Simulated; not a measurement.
# GeCl2 (model cell, started as CdI2 type): phonons and vibrational spectra, part 2 of 3

Wanted: phonon frequencies of GeCl2 (model cell, started as CdI2 type) and what follows from them.

DFT PBEsol, scalar-relativistic, plane waves, PAW.

So far. Step 4 (Tight relaxation): The largest force component left is 0.76 meV/Å and the pressure is 0.002 GPa, within the tolerances set. The cell now holds 26.96 Å³/atom. The relaxed cell has a = 3.852, c = 6.294 Å (conventional setting).

The structure was built from a prototype and need not be the compound's stable phase.

**5. Modes at Γ**

The zone centre comes first: it holds the modes that light can see, as far as symmetry allows. The response to a homogeneous field gives the Born charges and the dielectric tensor, and its change with displacement the Raman tensors.

input.yaml

```yaml
crystal:
  lattice:
    - [3.8520090793, 0.0, 0.0]
    - [-1.9260045396, 3.3359377183, 0.0]
    - [0.0, 0.0, 6.293730571]
  atoms:
    - { symbol: Ge, position: [0.0, 0.0, 0.0] }
    - { symbol: Cl, position: [0.3333333333, 0.6666666667, 0.2331499214] }
    - { symbol: Cl, position: [0.6666666667, 0.3333333333, 0.7668500786] }
kpoints:
  mp_grid: { grid: [9, 9, 4] }
hamiltonian:
  xc: pbesol
scf:
  occupations: { method: fixed }
output:
  eigenvalues: true
phonons:
  method: dfpt
  dielectric: true
  rigid_motions: translations
  raman: true
```

On the command line:

```bash
> dft run input.yaml --threads 4 --pin off --max-ram 7168MiB --backend cpu --events-out ev --progress --plain --runs-dir out
```

Numbers of over 12 decimals in the logs are rounded to 6 here.

Output:

```text
[...]
Crystal: 3 atoms, lattice volume = 80.875 Å³
Basis set: ecut = 420 eV, 1581 PW (Γ), exchange–correlation on 54×54×90 points (8 copies of the dense FFT grid, shifted against one another)
Bands: 18, of which v1, the nominal top of the filled ones, is band 14 counted from 1 (13 counted from 0)
Symmetry: 12 space group operations
k-points: 95 of 324 (irreducible under 2 space group operations, time reversal used)
[...]
SCF iter   1: F=—  HF=-6377.374091 eV  |F-HF|=—  |Δ(HF+E_count)|=         —  Δρ=3.34e-3  dr2=1.51e-2  ethr=1.77e-3  ⟨swp⟩=4.4  Hψ=7225  notcnv=0  defer=96
[...]
SCF iter   9: F=-6377.369199 eV  HF=-6377.369199 eV  |F-HF|=9.82e-11  |Δ(HF+E_count)|=   5.18e-9  Δρ=2.63e-7  dr2=9.06e-11  ethr=1.00e-12  ⟨swp⟩=7.5  Hψ=11543  notcnv=0
SCF 1 converged in 9 iterations: F = -6377.369199 eV  dr2 = 9.06e-11
[...]
NSCF: frozen V_eff on 4 k-points
DFPT response loops at Γ: preconditioner auto → none (the input reference at scf.mixing.eps_inf says where Resta's filter doesn't serve); β = 0.50; Broyden in place of MSR1
── the response to a field inside a basis, on 10×10×6 k-points: an SCF that follows is theirs, and a resumed run solves both again ──
Bands: 15, of which v1, the nominal top of the filled ones, is band 14 counted from 1 (13 counted from 0)
k-points: 165 of 600 (irreducible under 4 space group operations)
[...]
Eigensolver: Dense (165 Hₖ)
SCF iter   1: F=—  HF=-6377.365490 eV  |F-HF|=—  |Δ(HF+E_count)|=         —  Δρ=1.19e-4  dr2=2.21e-6  ethr=1.00e-1
[...]
SCF iter   6: F=-6377.365490 eV  HF=-6377.365490 eV  |F-HF|=6.64e-11  |Δ(HF+E_count)|=  1.62e-10  Δρ=1.74e-7  dr2=4.29e-11  ethr=1.25e-12
SCF 1 converged in 6 iterations: F = -6377.365490 eV  dr2 = 4.29e-11
[...]
SCF converged after 9 iterations
Free energy (F): -6377.369199 eV
[...]
Internal energy: -6377.369199 eV  (E = F + TS)
E sigma→0 (E₀):  -6377.369199 eV
Fermi energy:    2.767099 eV
[...]
--- Band table (eV; the first three rows and the last of 95) ---
  k-point 0: bands = [... 10 lower, 0.7727, 0.7727, 1.1011, 1.7132, 5.2540, 6.7128, 6.7128, 10.2893]
  k-point 1: bands = [... 10 lower, 0.7036, 0.7992, 0.7992, 2.1187, 5.1882, 6.6791, 6.6791, 10.6028]
  k-point 2: bands = [... 10 lower, 0.6902, 0.8172, 0.8172, 2.3716, 5.1193, 6.6461, 6.6461, 11.1605]
  k-point 94: bands = [... 10 lower, -0.1712, 0.6665, 0.8688, 2.6187, 6.7614, 7.1432, 7.5295, 10.5727]
--- Phonons (Γ-DFPT): 4 representative perturbations + reference, on 95 of 324 k-points (Σ response iterations 14) ---
  k mesh reduced under 2 symmetry operations, with k and −k counted as one. Each operation leaves every solved perturbation unchanged. A smaller set is not considered because the run solves the response to a homogeneous field
  ASR residual: 2.060e-4 → 0.000e0 eV/Å²; symmetrization residual: 8.946e-6 eV/Å²
  ASR residual per site (eV/Å²): 1.34e-4 2.06e-4 2.06e-4
  Γ frequencies (cm⁻¹): 0.00 0.00 0.00 51.58 51.58 159.07 159.07 197.11 238.61
  ε∞ (high-frequency dielectric tensor):
        5.169115    -0.000000     0.000000
        0.000000     5.169115     0.000000
        0.000000     0.000000     3.074953
  ε⁰ (static dielectric tensor: ions relaxed, cell fixed):
      120.068260    -0.000000     0.000000
       -0.000000   120.068260     0.000000
        0.000000     0.000000     3.613762
  ε⁰ − ε∞ (ionic part):
      114.899144    -0.000000     0.000000
       -0.000000   114.899144     0.000000
        0.000000     0.000000     0.538810
  softest optical mode at Γ: 51.58 cm⁻¹; the repairs (sum rule, projections) moved no ω² at Γ by more than (1.48 cm⁻¹)²
  Born effective charges Z* (e; rows j = field, columns β = displacement):
    site 0:
         4.24559   -0.00000    0.00000
         0.00000    4.24559    0.00000
         0.00000    0.00000    1.34499
    site 1:
        -2.12279    0.00000   -0.00000
        -0.00000   -2.12279   -0.00000
        -0.00000   -0.00000   -0.67250
    site 2:
        -2.12279    0.00000   -0.00000
        -0.00000   -2.12279   -0.00000
        -0.00000   -0.00000   -0.67250
  Z* charge neutrality: 7.177e-4 e pre-enforcement
  solved inside a basis spanned on kpoints, on 10×10×6 k-points: ε∞ is read to err by 1.3e-2, Z* by 1.5e-2 e (field_mesh: kpoints solves on kpoints); Z* is corrected for what the basis lacks
  Raman tensors (in the event stream and the table raman_tensors.tsv): an entry may err by 1.8e-2 Å², one of the second-order susceptibility by 8.8e-21 pm/V (basis, points and sum rule); their sum over the sites missed zero by 1.776e-15 Å² ahead of its enforcement
  optical modes at Γ without the LO–TO term, one row a degenerate level:
      ω (cm⁻¹)  modes    IR ((D/Å)²/amu)  static Raman (Å⁴/amu)  depolarisation
         51.58      2            23.1819                 0.0000               —
        159.07      2             0.0000                16.8833           0.750
        197.11      1             0.0000                57.3696           0.215
        238.61      1             1.1633                 0.0000               —
  optical modes at Γ + LO–TO along q̂ = [1.0000, 0.0000, 0.0000]:
      ω (cm⁻¹)  modes    IR ((D/Å)²/amu)  static Raman (Å⁴/amu)  depolarisation
         51.58      1            11.5909                 0.0000               —
        159.07      2             0.0000                16.8833           0.750
        197.11      1             0.0000                57.3696           0.215
        238.61      1             1.1633                 0.0000               —
        248.59      1            11.5909                 0.0000               —
  optical modes at Γ + LO–TO along q̂ = [0.0000, 1.0000, 0.0000]:
      ω (cm⁻¹)  modes    IR ((D/Å)²/amu)  static Raman (Å⁴/amu)  depolarisation
         51.58      1            11.5909                 0.0000               —
        159.07      2             0.0000                16.8833           0.750
        197.11      1             0.0000                57.3696           0.215
        238.61      1             1.1633                 0.0000               —
        248.59      1            11.5909                 0.0000               —
  optical modes at Γ + LO–TO along q̂ = [0.0000, 0.0000, 1.0000]:
      ω (cm⁻¹)  modes    IR ((D/Å)²/amu)  static Raman (Å⁴/amu)  depolarisation
         51.58      2            23.1819                 0.0000               —
        159.07      2             0.0000                16.8833           0.750
        197.11      1             0.0000                57.3696           0.215
        258.68      1             1.1633                 0.0000               —
```

Wall time 5.1 min (4 threads of Arm Neoverse V1, shared host); peak memory 1.9 GiB; 20 min of CPU time.

The column dr2 measures how far the density is from self-consistency, as an energy; F and HF (Harris–Foulkes) agree once it is small.

Numbers from this step:

* sum-rule residual before enforcement: 2.06e-4 eV/Å²
* miss of the charge sum rule: 7.18e-4 e
* estimated error of the dielectric tensor: 0.01334
* estimated error of the Born charges: 0.01485 e
* point group: -3m
* highest optical mode at the zone centre (no LO-TO term): 238.6 cm⁻¹
* lowest optical zone-centre mode: 51.58 cm⁻¹
* mean high-frequency dielectric constant: 4.471
* largest Born charge (third of the trace): 3.279 e
* mean static dielectric constant: 81.25
* top of the zone-centre spectrum with the field: 258.7 cm⁻¹

Without the LO-TO term. Patterns of degenerate modes are one choice out of their space. The modes at Γ (shares of kinetic energy by element, %):

```
mode  frequency (cm⁻¹)  symmetry  Ge %  Cl %
   1               0.0  acoustic    51    49
   2               0.0  acoustic    51    49
   3               0.0  acoustic    51    49
   4              51.6        Eu    49    51
   5              51.6        Eu    49    51
   6             159.1        Eg     0   100
   7             159.1        Eg     0   100
   8             197.1       A1g     0   100
   9             238.6       A2u    49    51
```

Displacements in mode 4 (51.6 cm⁻¹), the largest set to 1:
```
Ge1  0.17  0.98  0.00
Cl2 -0.18 -1.00  0.00
Cl3 -0.18 -1.00  0.00
```

Displacements in mode 8 (197.1 cm⁻¹), the largest set to 1:
```
Ge1  0.00  0.00  0.00
Cl2  0.00  0.00 -1.00
Cl3  0.00  0.00  1.00
```

Optical modes at the zone centre, without and with the macroscopic field of the longitudinal modes; each column is sorted by frequency, so a row need not hold one and the same mode. Modes with and without the field, by row:

```
rank among optical modes  no field (cm⁻¹)  q along (1, 0, 0) (cm⁻¹)  q along (0, 0, 1) (cm⁻¹)
                       1             51.6                      51.6                      51.6
                       2             51.6                     159.1                      51.6
                       3            159.1                     159.1                     159.1
                       4            159.1                     197.1                     159.1
                       5            197.1                     238.6                     197.1
                       6            238.6                     248.6                     258.7
```

Born charge (rows field, columns displacement) (e), principal values of the symmetric part by kind of site:

```
atom  atoms with these values    low  middle   high   mean
 Ge1                        1   1.34    4.25   4.25   3.28
 Cl2                        2  -2.12   -2.12  -0.67  -1.64
```

In full for Cl2:

```
-2.12  0.00  0.00
 0.00 -2.12  0.00
 0.00  0.00 -0.67
```

High-frequency dielectric tensor:

```
5.17 0.00 0.00
0.00 5.17 0.00
0.00 0.00 3.08
```

Static dielectric tensor (ions relaxed, fixed cell):

```
120.1   0.0   0.0
  0.0 120.1   0.0
  0.0   0.0   3.6
```

Transverse modes. Lines of the infrared spectrum (strongest = 100):

```
position (cm⁻¹)  label  relative intensity
             52     Eu                 100
            159     Eg                 0.0
            197    A1g                 0.0
            239    A2u                 5.0
```

Activity x (w_L - w)^4 (n + 1)/w, 532 nm, 300 K; modes without the macroscopic field alone. Lines of the Raman spectrum (strongest = 100):

```
position (cm⁻¹)  label  relative intensity
             52     Eu                 0.0
            159     Eg                  42
            197    A1g                 100
            239    A2u                 0.0
```

Before it was imposed, the acoustic sum rule was missed by 2.1e-4 eV/Å² and the charge sum rule by 7.2e-4 e. Small misses are needed for a sound result but don't prove that mesh and cutoff are converged. The lowest optical mode is real, 51.6 cm⁻¹.

(Part 2 of 3 ends here.)

[Logs are printed without paths, hosts, clocks, repeated set-up lines and the standing remarks that a program may print on its own settings, such as how far it seeks lower states.]

[Hosts, paths, dates, database ids (printed as entryN), source tags and the programs' standing remarks are cut or masked in the printed files.]
